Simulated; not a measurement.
# Phonon-limited resistivity of AlZnMo in the AlB2 type

Question: is the lattice of AlZnMo in the AlB2 type stable, and if so, what are its coupling constant and resistivity?

Calculated with an electronic-structure code; DFT PBE, scalar-relativistic, plane waves, PAW; PAW set soft_1.

The structure was built from a prototype and need not be the compound's stable phase.

### Step 1. The starting structure

It takes space group P-6m2 (No. 187, hexagonal). The conventional cell has a = 3.735 Å, b = 3.735 Å, c = 3.921 Å, α = 90.00°, β = 90.00°, γ = 120.00°. Mo has 6 Al at 2.91 Å and 6 Zn at 2.91 Å nearest. Nearest to Al lie 3 Zn at 2.16 Å and 6 Mo at 2.91 Å. Nearest to Zn lie 3 Al at 2.16 Å and 6 Mo at 2.91 Å. Farther neighbours are not listed.

### Step 2. Relaxation

Lattice constant and positions set the bands and the force constants, so the cell is relaxed first.

input.yaml

```yaml
crystal:
  lattice:
    - [3.73452, 0.0, 0.0]
    - [-1.86726, 3.23419, 0.0]
    - [0.0, 0.0, 3.92125]
  atoms:
    - { symbol: Mo, position: [0.0, 0.0, 0.0] }
    - { symbol: Al, position: [0.33333333, 0.66666667, 0.5] }
    - { symbol: Zn, position: [0.66666667, 0.33333333, 0.5] }
kpoints:
  mp_grid: { grid: [9, 9, 8] }
hamiltonian:
  xc: pbe
  pseudopotentials: { kind: paw, paw: { folder: soft_1 } }
scf:
  occupations: { method: gaussian, width: 0.1 }
output:
  forces: true
  stress: true
  eigenvalues: true
relax:
  adjacent_minimum: "off"
  f_tol: 0.005
  max_steps: 80
  cell: { stress_tol: 0.05 }
```

The run is started by

```
$ dft run input.yaml --threads 4 --pin off --max-ram 12288MiB --backend cpu --events-out ev --progress --plain --runs-dir out
```

Numbers of over 12 decimals in the logs are rounded to 6 here.

Log:

```text
Engine: dft, aarch64-unknown-linux-gnu
Pseudopotentials: kind: paw
Pseudopotential: Mo, paw, valence charge 14, recommended cutoff 420 eV (normal), soft_1/Mo.paw
Pseudopotential: Al, paw, valence charge 3, recommended cutoff 420 eV (normal), soft_1/Al.paw
Pseudopotential: Zn, paw, valence charge 12, recommended cutoff 420 eV (normal), soft_1/Zn.paw
Functional definition: PBE
  parameter kappa = 0.804
  parameter beta = 0.066725
  exchange = pbe_x(kappa = kappa, mu = beta*pi^2/3)
  correlation = pbe_c(beta = beta)
Crystal: 3 atoms, lattice volume = 47.361 Å³
Basis set: ecut = 420 eV, 925 PW (Γ), exchange–correlation on 50×50×54 points (8 copies of the dense FFT grid, shifted against one another)
Bands: 19, of which v1, the nominal top of the filled ones, is band 15 counted from 1 (14 counted from 0)
Symmetry: 12 space group operations
Space group: P-6m2 (ITA 187), of the structure as read, at distance tolerance 3.6e-5 Å
k-points: 60 of 648 (time reversal used)
Non-local potential: Mo, projectors of the file, l = 0: 3, l = 1: 2, l = 2: 2, l = 3: 1
Non-local potential: Al, projectors of the file, l = 0: 2, l = 1: 2, l = 2: 1
Non-local potential: Zn, projectors of the file, l = 0: 2, l = 1: 2, l = 2: 3, l = 3: 1
PAW form: soft (Blöchl's): semilocal exchange-correlation on the pseudo side does not see the compensation charge
PAW one-centre angular grid: Mo, 590 points (default); XC on 64 Gauss nodes
PAW one-centre angular grid: Al, 110 points (default); XC on 64 Gauss nodes
PAW one-centre angular grid: Zn, 590 points (default); XC on 64 Gauss nodes
Initial density: superposition of atomic densities (chi_scale 0.1, normalization cell, long waves kept (reshape's long-wave potential 0.00 eV rms))
Initial wavefunctions: pseudopotential atomic-orbital guess
Functional: x = pbe(κ = 0.804, μ = 0.219515), c = pbe(β = 0.066725)
SCF iter   1: F=—  HF=-8813.542565 eV  |F-HF|=—  |Δ(HF+E_count)|=         —  Δρ=1.21e-1  dr2=1.40e1  ethr=3.10e-3  ⟨swp⟩=5.2  Hψ=5675  notcnv=0
preconditioner: auto → none  [metal: Δε(μ)=0.049 eV  Ē_g=9.145 eV  σ=0.100 eV  W_gap=0.26  n_scr=8 (ndim 8)  ℏωp=24.7 eV  f_vac=0.000  D(μ)=1.49/eV (n_scr^D=8)  sad-step TF]
SCF iter   2: F=—  HF=-8811.817362 eV  |F-HF|=—  |Δ(HF+E_count)|=    1.73e0  Δρ=8.16e-2  dr2=6.56e0  ethr=3.10e-3  ⟨swp⟩=3.0  Hψ=2686  notcnv=0  defer=15
SCF iter   3: F=—  HF=-8810.783507 eV  |F-HF|=—  |Δ(HF+E_count)|=    1.03e0  Δρ=4.99e-2  dr2=8.76e-1  ethr=3.10e-3  ⟨swp⟩=3.7  Hψ=2715  notcnv=0  defer=15
SCF iter   4: F=—  HF=-8810.556068 eV  |F-HF|=—  |Δ(HF+E_count)|=   2.27e-1  Δρ=6.27e-3  dr2=1.05e-2  ethr=3.02e-3  ⟨swp⟩=2.1  Hψ=2499  notcnv=0  defer=9
SCF iter   5: F=—  HF=-8810.559535 eV  |F-HF|=—  |Δ(HF+E_count)|=   3.47e-3  Δρ=2.62e-3  dr2=6.53e-3  ethr=3.63e-5  ⟨swp⟩=2.0  Hψ=2489  notcnv=0  defer=9
SCF iter   6: F=—  HF=-8810.558508 eV  |F-HF|=—  |Δ(HF+E_count)|=   1.03e-3  Δρ=4.40e-4  dr2=1.37e-4  ethr=2.25e-5  ⟨swp⟩=2.0  Hψ=1280  notcnv=0  defer=9
SCF iter   7: F=—  HF=-8810.558512 eV  |F-HF|=—  |Δ(HF+E_count)|=   3.90e-6  Δρ=9.81e-5  dr2=4.17e-6  ethr=4.72e-7  ⟨swp⟩=2.0  Hψ=1392  notcnv=0  defer=9
SCF iter   8: F=—  HF=-8810.558563 eV  |F-HF|=—  |Δ(HF+E_count)|=   5.13e-5  Δρ=2.13e-5  dr2=9.21e-8  ethr=3.45e-10  ⟨swp⟩=5.5  Hψ=5533  notcnv=0
SCF iter   9: F=-8810.558563 eV  HF=-8810.558563 eV  |F-HF|=2.61e-9  |Δ(HF+E_count)|=   8.99e-8  Δρ=4.13e-6  dr2=2.78e-9  ethr=3.18e-10  ⟨swp⟩=2.5  Hψ=4044  notcnv=0
SCF 1 converged in 9 iterations: F = -8810.558563 eV  dr2 = 2.78e-9
  greatest PAW one-centre occupation: 0.999 electrons in one spin orbital (limit 2), on the Mo atom at site 0 (counted from 0), in its partial waves of l = 0
relax step   1: F+E_penalty+E_count = -8810.55856297 eV  Δ(F+E_penalty+E_count) = +0.000e0 eV  max|allowed force component| = 7.093e-17 eV/Å  Δτ_max = 0.0000 Å  P = +3.732 GPa  Ω = 47.361 Å³  (9 SCF iters, dr2 threshold 1.00e-7 eV, accepted)
Crystal: 3 atoms, lattice volume = 46.910 Å³
Basis set: ecut = 420 eV, 901 PW (Γ), exchange–correlation on 50×50×54 points (8 copies of the dense FFT grid, shifted against one another)
Initial density: handed on by an earlier stage of this run
Initial wavefunctions: those handed on with the density
iter 1 solved again at ethr=4.57e-5 eV; its pass at ethr=3.10e-3 eV (dr2=1.32e-2 eV) is discarded
SCF iter   1: F=—  HF=-8811.141351 eV  |F-HF|=—  |Δ(HF+E_count)|=         —  Δρ=5.34e-3  dr2=1.35e-2  ethr=4.57e-5  ⟨swp⟩=1.0  Hψ=7570  notcnv=0
preconditioner: auto → none  [metal: Δε(μ)=0.043 eV  Ē_g=8.161 eV  σ=0.100 eV  W_gap=0.23  n_scr=8 (ndim 8)  ℏωp=24.8 eV  f_vac=0.000  D(μ)=1.44/eV (n_scr^D=8)]
SCF iter   2: F=—  HF=-8811.139518 eV  |F-HF|=—  |Δ(HF+E_count)|=   1.83e-3  Δρ=2.12e-3  dr2=1.61e-3  ethr=4.57e-5  ⟨swp⟩=2.1  Hψ=1572  notcnv=0
SCF iter   3: F=—  HF=-8811.139582 eV  |F-HF|=—  |Δ(HF+E_count)|=   6.46e-5  Δρ=8.97e-4  dr2=1.84e-4  ethr=5.57e-6  ⟨swp⟩=2.0  Hψ=1687  notcnv=0
SCF iter   4: F=—  HF=-8811.139603 eV  |F-HF|=—  |Δ(HF+E_count)|=   2.09e-5  Δρ=3.07e-4  dr2=2.02e-5  ethr=6.34e-7  ⟨swp⟩=2.2  Hψ=1613  notcnv=0
SCF iter   5: F=—  HF=-8811.139603 eV  |F-HF|=—  |Δ(HF+E_count)|=   1.31e-7  Δρ=6.95e-5  dr2=8.81e-7  ethr=6.97e-8  ⟨swp⟩=2.0  Hψ=1539  notcnv=0
SCF iter   6: F=-8811.139604 eV  HF=-8811.139604 eV  |F-HF|=2.42e-9  |Δ(HF+E_count)|=   3.69e-7  Δρ=8.09e-6  dr2=1.50e-8  ethr=1.03e-9  ⟨swp⟩=7.0  Hψ=5766  notcnv=0
SCF 2 converged in 6 iterations: F = -8811.139604 eV  dr2 = 1.50e-8
relax step   2: F+E_penalty+E_count = -8811.13960362 eV  Δ(F+E_penalty+E_count) = -5.810e-1 eV  max|allowed force component| = 1.388e-16 eV/Å  Δτ_max = 0.0000 Å  P = +1.902 GPa  Ω = 46.910 Å³  energy of the carried Pulay correction = +1.535e-4 eV  (6 SCF iters, dr2 threshold 3.00e-7 eV, accepted)
Crystal: 3 atoms, lattice volume = 46.303 Å³
Basis set: ecut = 420 eV, 923 PW (Γ), exchange–correlation on 50×50×54 points (8 copies of the dense FFT grid, shifted against one another)
iter 1 solved again at ethr=4.23e-5 eV; its pass at ethr=3.10e-3 eV (dr2=1.23e-2 eV) is discarded
SCF iter   1: F=—  HF=-8811.584935 eV  |F-HF|=—  |Δ(HF+E_count)|=         —  Δρ=5.20e-3  dr2=1.25e-2  ethr=4.23e-5  ⟨swp⟩=1.5  Hψ=7774  notcnv=0
preconditioner: auto → none  [metal: Δε(μ)=0.026 eV  Ē_g=8.184 eV  σ=0.100 eV  W_gap=0.15  n_scr=8 (ndim 8)  ℏωp=25.0 eV  f_vac=0.000  D(μ)=2.12/eV (n_scr^D=20)]
SCF iter   2: F=—  HF=-8811.582686 eV  |F-HF|=—  |Δ(HF+E_count)|=   2.25e-3  Δρ=2.10e-3  dr2=1.26e-3  ethr=4.23e-5  ⟨swp⟩=2.5  Hψ=1617  notcnv=0
SCF iter   3: F=—  HF=-8811.582759 eV  |F-HF|=—  |Δ(HF+E_count)|=   7.32e-5  Δρ=7.57e-4  dr2=1.06e-4  ethr=4.36e-6  ⟨swp⟩=2.3  Hψ=1857  notcnv=0
[...]
[... from here on, the SCF cycles and remarks between the steps are left out ...]
relax step   4: F+E_penalty+E_count = -8811.90205251 eV  Δ(F+E_penalty+E_count) = -3.192e-1 eV  max|allowed force component| = 1.110e-16 eV/Å  Δτ_max = 0.0000 Å  P = +1.368 GPa  Ω = 45.488 Å³  energy of the carried Pulay correction = +6.320e-4 eV  (6 SCF iters, dr2 threshold 3.00e-7 eV, accepted)
relax step   5: F+E_penalty+E_count = -8812.12346797 eV  Δ(F+E_penalty+E_count) = -2.214e-1 eV  max|allowed force component| = 2.436e-16 eV/Å  Δτ_max = 0.0000 Å  P = +2.002 GPa  Ω = 44.765 Å³  energy of the carried Pulay correction = +8.807e-4 eV  (6 SCF iters, dr2 threshold 3.00e-7 eV, accepted)
relax step   6: F+E_penalty+E_count = -8812.40542728 eV  Δ(F+E_penalty+E_count) = -2.820e-1 eV  max|allowed force component| = 1.434e-16 eV/Å  Δτ_max = 0.0000 Å  P = +1.425 GPa  Ω = 44.416 Å³  energy of the carried Pulay correction = +1.009e-3 eV  (6 SCF iters, dr2 threshold 3.00e-7 eV, accepted)
relax step   7: F+E_penalty+E_count = -8812.60643718 eV  Δ(F+E_penalty+E_count) = -2.010e-1 eV  max|allowed force component| = 2.113e-16 eV/Å  Δτ_max = 0.0000 Å  P = +3.745 GPa  Ω = 43.517 Å³  energy of the carried Pulay correction = +1.323e-3 eV  (6 SCF iters, dr2 threshold 3.00e-7 eV, accepted)
relax step   8: F+E_penalty+E_count = -8812.61727373 eV  Δ(F+E_penalty+E_count) = -1.084e-2 eV  max|allowed force component| = 3.547e-17 eV/Å  Δτ_max = 0.0000 Å  P = -2.669 GPa  Ω = 45.247 Å³  energy of the carried Pulay correction = +7.508e-4 eV  (6 SCF iters, dr2 threshold 3.00e-7 eV, accepted)
relax step   9: F+E_penalty+E_count = -8812.63151678 eV  Δ(F+E_penalty+E_count) = -1.424e-2 eV  max|allowed force component| = 6.939e-17 eV/Å  Δτ_max = 0.0000 Å  P = -0.182 GPa  Ω = 44.529 Å³  energy of the carried Pulay correction = +9.854e-4 eV  (6 SCF iters, dr2 threshold 3.00e-7 eV, accepted)
relax step  10: F+E_penalty+E_count = -8812.63156567 eV  Δ(F+E_penalty+E_count) = -4.889e-5 eV  max|allowed force component| = 6.206e-17 eV/Å  Δτ_max = 0.0000 Å  P = +0.001 GPa  Ω = 44.479 Å³  energy of the carried Pulay correction = +1.002e-3 eV  (6 SCF iters, dr2 threshold 1.53e-7 eV, accepted)
relax step  11: F+E_penalty+E_count = -8812.65062217 eV  Δ(F+E_penalty+E_count) = -1.906e-2 eV  max|allowed force component| = 8.635e-17 eV/Å  Δτ_max = 0.0000 Å  P = +0.725 GPa  Ω = 44.479 Å³  stress off target by 1.09e0 GPa  SCF on the basis re-selected at this cell (its energy is not comparable with the rows above)  (7 SCF iters)
relax step  12: F+E_penalty+E_count = -8812.65154719 eV  Δ(F+E_penalty+E_count) = -9.250e-4 eV  max|allowed force component| = 8.635e-17 eV/Å  Δτ_max = 0.0000 Å  P = +0.075 GPa  Ω = 44.677 Å³  energy of the carried Pulay correction = -8.105e-5 eV  (6 SCF iters, dr2 threshold 3.00e-7 eV, accepted)
relax step  13: F+E_penalty+E_count = -8812.65154805 eV  Δ(F+E_penalty+E_count) = -8.664e-7 eV  max|allowed force component| = 3.701e-17 eV/Å  Δτ_max = 0.0000 Å  P = +0.001 GPa  Ω = 44.700 Å³  energy of the carried Pulay correction = -9.043e-5 eV  (6 SCF iters, dr2 threshold 3.04e-8 eV, accepted)
iter 1 solved again at ethr=1.02e-6 eV; its pass at ethr=3.10e-3 eV (dr2=2.95e-4 eV) is discarded
SCF iter   1: F=—  HF=-8812.651624 eV  |F-HF|=—  |Δ(HF+E_count)|=         —  Δρ=1.41e-4  dr2=2.07e-7  ethr=1.02e-6  ⟨swp⟩=2.6  Hψ=8483  notcnv=0
eigensolver tolerance schedule: the retry pair's looser diagonalisation over-reported the residual by 1421.54 of it (diagonalisation noise at 0.87 of the residual, at the tolerance the schedule requests for it); recorded, not acted on — ethr = c·dr2/N_el stays at c = 1.0e-1
preconditioner: auto → none  [metal: Δε(μ)=0.069 eV  Ē_g=8.213 eV  σ=0.100 eV  W_gap=0.37  n_scr=8 (ndim 8)  ℏωp=25.5 eV  f_vac=0.000  D(μ)=2.18/eV (n_scr^D=26)]
SCF iter   2: F=—  HF=-8812.651640 eV  |F-HF|=—  |Δ(HF+E_count)|=   1.58e-5  Δρ=7.17e-5  dr2=8.66e-8  ethr=7.15e-10  ⟨swp⟩=2.3  Hψ=1921  notcnv=0
SCF iter   3: F=—  HF=-8812.651645 eV  |F-HF|=—  |Δ(HF+E_count)|=   5.17e-6  Δρ=1.58e-5  dr2=6.14e-8  ethr=2.99e-10  ⟨swp⟩=2.0  Hψ=1713  notcnv=0
SCF iter   4: F=—  HF=-8812.651645 eV  |F-HF|=—  |Δ(HF+E_count)|=   1.97e-8  Δρ=1.31e-6  dr2=3.57e-10  ethr=2.12e-10  ⟨swp⟩=2.0  Hψ=1536  notcnv=0
iter 5 did not close the SCF: its close was put off for the readings that it lacked (scf_convergence_deferred on its scf_iter line)
SCF iter   5: F=-8812.651645 eV  HF=-8812.651645 eV  |F-HF|=2.06e-10  |Δ(HF+E_count)|=  9.73e-10  Δρ=5.01e-7  dr2=1.89e-11  ethr=1.23e-12  ⟨swp⟩=2.3  Hψ=1669  notcnv=0
SCF iter   6: F=-8812.651645 eV  HF=-8812.651645 eV  |F-HF|=3.64e-12  |Δ(HF+E_count)|=  2.13e-10  Δρ=7.99e-8  dr2=6.38e-13  ethr=1.00e-12  ⟨swp⟩=4.3  Hψ=5085  notcnv=0
SCF 14 converged in 6 iterations: F = -8812.651645 eV  dr2 = 6.38e-13
relax step  14: F+E_penalty+E_count = -8812.65164529 eV  Δ(F+E_penalty+E_count) = -9.724e-5 eV  max|allowed force component| = 5.089e-17 eV/Å  Δτ_max = 0.0000 Å  P = +0.002 GPa  Ω = 44.700 Å³  stress off target by 1.76e-3 GPa  SCF on the basis re-selected at this cell (its energy is not comparable with the rows above)  (6 SCF iters)
basis re-selected at this cell: Δ(F+E_penalty+E_count) = -9.724e-5 eV, ΔP = +0.000 GPa vs the last step (what re-selecting the basis moved, of the pressure what is left beyond the Pulay correction that the steps carried, after the strain that the cell walked since its last selection, with what the two solves' SCF thresholds leave and, on support functions, any second-order correction that the steps lacked; it is no m [...]
SCF converged after 6 iterations
Free energy (F): -8812.651645 eV
Harris-Foulkes:  -8812.651645 eV  (|F-HF|=3.64e-12)
Internal energy: -8812.640734 eV  (E = F + TS)
E sigma→0 (E₀):  -8812.646190 eV
Entropy (-TS):   -0.010911 eV (-3.637 meV/atom)
Fermi energy:    13.685973 eV
--- Per-component energies (eV) ---
  E_band       = -38.423065
  E_kinetic    = 593.803890
  E_local      = -2991.777869  (includes V_loc(G=0)·N_el)
  E_nonlocal   = 975.256519
  E_hartree    = 1132.582329
  E_xc         = -293.308360
  E_vxc        = -301.219270  (∫ρ·V_xc dr)
  E_paw        = -5576.924262  (= ΣΔE_a)
  E_vpaw       = -579.650795  (= ΣTr[D̂ρ^β])
  E_aug_tail   = -0.000196  (compensation charges beyond the density's cutoff)
  E_ewald      = -2652.272785
  E_smearing   = -0.010911  (= −TS)
  E_closure    = -0.000000  (closes the sum)
  Σ components = -8812.651645   (vs F -8812.651645, Δ=0.00e0)
--- Forces (eV/Å), atoms counted from 1 ---
  atom   1  Mo    -0.00000000     0.00000000     0.00000000
  atom   2  Al    -0.00000000     0.00000000    -0.00000000
  atom   3  Zn     0.00000000    -0.00000000     0.00000000
  max |Σ_I F_I| component: 1.39e-17 eV/Å
--- Stress (GPa, compression-positive) ---
        0.001761      -0.000000      -0.000000
       -0.000000       0.001761      -0.000000
       -0.000000      -0.000000       0.001083
  P = ⅓ Tr σ = 0.0015 GPa (0.015 kbar)
--- Band table (eV; the first three rows and the last of 60) ---
  k-point 0: bands = [... 11 lower, 10.5169, 11.0198, 14.3906, 15.6636, 15.6636, 16.1222, 16.1222, 19.1408]
  k-point 1: bands = [... 11 lower, 10.8078, 11.5299, 14.1512, 14.1512, 14.6309, 17.7257, 17.7257, 19.0113]
  k-point 2: bands = [... 11 lower, 11.5950, 12.4037, 12.7291, 12.7291, 15.3589, 17.4046, 18.4199, 18.4199]
  k-point 59: bands = [... 11 lower, 11.1877, 11.8930, 13.2683, 14.2848, 15.2541, 15.7791, 16.3408, 16.7150]
--- Relaxed structure (12 steps of the walk, 12 accepted, 2 SCFs on fresh bases) ---
  F+E_penalty+E_count = -8812.65164529 eV   max|allowed force component| = 5.089e-17 eV/Å   (the final SCF, on the basis selected at the relaxed cell)
  cell:  # Å, volume = 44.6997 Å³
    - [4.335245, 6.669385837824046e-17, 0]
    - [-2.167623, 3.754433, 0]
    - [0, 0, 2.746293]
  atoms:
    - { symbol: Mo, position: [0, 0, 0] }
    - { symbol: Al, position: [0.333333, 0.666667, 0.500000] }
    - { symbol: Zn, position: [0.666667, 0.333333, 0.500000] }
```

The job ended after 30 s (4 threads of Arm Neoverse V1, shared host; peak memory 0.43 GiB).

Step by step:

| step | energy less that of the first step (eV) | largest force component (eV/Å) | pressure (GPa) | volume (Å³) |
| --- | --- | --- | --- | --- |
| 1 | 0.0000 | 0.0000 | 3.73 | 47.36 |
| 2 | -0.5810 | 0.0000 | 1.90 | 46.91 |
| 3 | -1.0242 | 0.0000 | 1.07 | 46.30 |
| 4 | -1.3435 | 0.0000 | 1.37 | 45.49 |
| 5 | -1.5649 | 0.0000 | 2.00 | 44.77 |
| 6 | -1.8469 | 0.0000 | 1.42 | 44.42 |
| 7 | -2.0479 | 0.0000 | 3.75 | 43.52 |
| 8 | -2.0587 | 0.0000 | -2.67 | 45.25 |
| 9 | -2.0730 | 0.0000 | -0.18 | 44.53 |
| 10 | -2.0730 | 0.0000 | 0.00 | 44.48 |
| 11* | -2.0921 | 0.0000 | 0.73 | 44.48 |
| 12 | -2.0930 | 0.0000 | 0.08 | 44.68 |
| 13 | -2.0930 | 0.0000 | 0.00 | 44.70 |
| 14* | -2.0931 | 0.0000 | 0.00 | 44.70 |

Relaxation steps marked * repeat the geometry before them on a plane-wave basis chosen anew for their cell, so energy and pressure can jump there.

Forces are held to the 12 operations that the run works with; a distortion that breaks them can't arise in this run.

| cell as run | before | after | change |
| --- | --- | --- | --- |
| a (Å) | 3.735 | 4.335 | +16.1 % |
| b (Å) | 3.735 | 4.335 | +16.1 % |
| c (Å) | 3.921 | 2.746 | -30.0 % |
| volume (Å³/atom) | 15.79 | 14.90 | -5.6 % |

Final coordinates:

```cif
data_structure
_symmetry_space_group_name_H-M 'P 1'
_symmetry_Int_Tables_number 1
_cell_length_a 4.3352
_cell_length_b 4.3352
_cell_length_c 2.7463
_cell_angle_alpha 90.000
_cell_angle_beta 90.000
_cell_angle_gamma 120.000
_cell_volume 44.70
loop_
_atom_site_label
_atom_site_type_symbol
_atom_site_fract_x
_atom_site_fract_y
_atom_site_fract_z
_atom_site_occupancy
Mo1 Mo 0.00000 0.00000 0.00000 1
Al2 Al 0.33333 0.66667 0.50000 1
Zn3 Zn 0.66667 0.33333 0.50000 1
```

This step gave:

```
pressure          : 0.001535 GPa
volume per atom   : 14.90 Å³/atom
metallic on mesh  : yes
gap on the k-mesh : 0 eV
```

The largest force is now zero by symmetry and the largest stress component 0.0018 GPa.

### Step 3. Tight relaxation

No force is left; the cell is relaxed once more with another smearing and tight thresholds.

input.yaml, the sections that differ from step 2:

```yaml
crystal:
  lattice:
    - [4.3352453386, 0.0, 0.0]
    - [-2.1676226693, 3.7544325949, 0.0]
    - [0.0, 0.0, 2.7462933279]
  atoms:
    - { symbol: Mo, position: [0.0, 0.0, 0.0] }
    - { symbol: Al, position: [0.3333333333, 0.6666666667, 0.5] }
    - { symbol: Zn, position: [0.6666666667, 0.3333333333, 0.5] }
kpoints:
  mp_grid: { grid: [9, 9, 9] }
scf:
  occupations: { method: methfessel_paxton, width: 0.2 }
relax:
  adjacent_minimum: "off"
  f_tol: 0.001
  max_steps: 60
  cell: { stress_tol: 0.01 }
# hamiltonian, output: as in step 2
```

Log:

```text
[the first part of the log is left out]
  E_vxc        = -301.250016  (∫ρ·V_xc dr)
  E_paw        = -5576.928562  (= ΣΔE_a)
  E_vpaw       = -579.664580  (= ΣTr[D̂ρ^β])
  E_aug_tail   = -0.000195  (compensation charges beyond the density's cutoff)
  E_ewald      = -2652.306862
  E_smearing   = 0.003101  (= −TS)
  E_closure    = -0.000000  (closes the sum)
  Σ components = -8812.666403   (vs F -8812.666403, Δ=0.00e0)
[...]
--- Stress (GPa, compression-positive) ---
       -0.000891       0.000000       0.000000
       -0.000000      -0.000891       0.000000
        0.000000       0.000000       0.001256
  P = ⅓ Tr σ = -0.0002 GPa (-0.002 kbar)
--- Band table (eV; the first three rows and the last of 60) ---
[...]
--- Relaxed structure (4 steps of the walk, 4 accepted, 1 SCFs on fresh bases) ---
[...]
cell:  # Å, volume = 44.6669 Å³
    - [4.339341, 2.273516600949704e-19, 1.342973950813216e-19]
    - [-2.169670, 3.757979, 0]
    - [0, 0, 2.739101]
  atoms:
    - { symbol: Mo, position: [0, 0, 0] }
    - { symbol: Al, position: [0.333333, 0.666667, 0.5] }
    - { symbol: Zn, position: [0.666667, 0.333333, 0.5] }
```

Run time: 9.8 s. Hardware: 4 threads; peak memory 0.42 GiB; 37 s of CPU time.

The steps of the relaxation:

| step | energy less that of the first step (eV) | largest force component (eV/Å) | pressure (GPa) | volume (Å³) |
| --- | --- | --- | --- | --- |
| 1 | 0.0000 | 0.0000 | -0.14 | 44.70 |
| 2 | -0.0003 | 0.0000 | 0.23 | 44.60 |
| 3 | -0.0003 | 0.0000 | -0.05 | 44.68 |
| 4 | -0.0003 | 0.0000 | 0.00 | 44.67 |
| 5 | -0.0003 | 0.0000 | 0.00 | 44.67 |

The log counts 1 steps on a newly chosen plane-wave basis, not all of them marked here; energy and pressure can jump at such steps.

| conventional cell, symmetrised | before | after | change |
| --- | --- | --- | --- |
| a (Å) | 4.335 | 4.339 | +0.1 % |
| b (Å) | 4.335 | 4.339 | +0.1 % |
| c (Å) | 2.746 | 2.739 | -0.3 % |
| volume (Å³/atom) | 14.90 | 14.89 | -0.1 % |

Final coordinates:

```
Mo Al Zn
1.0
     4.33934    0.00000    0.00000
    -2.16967    3.75798    0.00000
     0.00000    0.00000    2.73910
Mo Al Zn
1 1 1
Direct
  0.00000 0.00000 0.00000
  0.33333 0.66667 0.50000
  0.66667 0.33333 0.50000
```

This step gave:

```yaml
pressure: -1.76e-4 GPa
volume_per_atom: 14.89 Å³/atom
```

The largest force is now zero by symmetry and the largest stress component 0.0013 GPa, small enough for phonons.

(Continued in part 2 of 4.)

[Logs are printed without paths, hosts, clocks, repeated set-up lines and the standing remarks that a program may print on its own settings, such as how far it seeks lower states.]

[Hosts, paths, dates, database ids (printed as entryN), source tags and the programs' standing remarks are cut or masked in the printed files.]
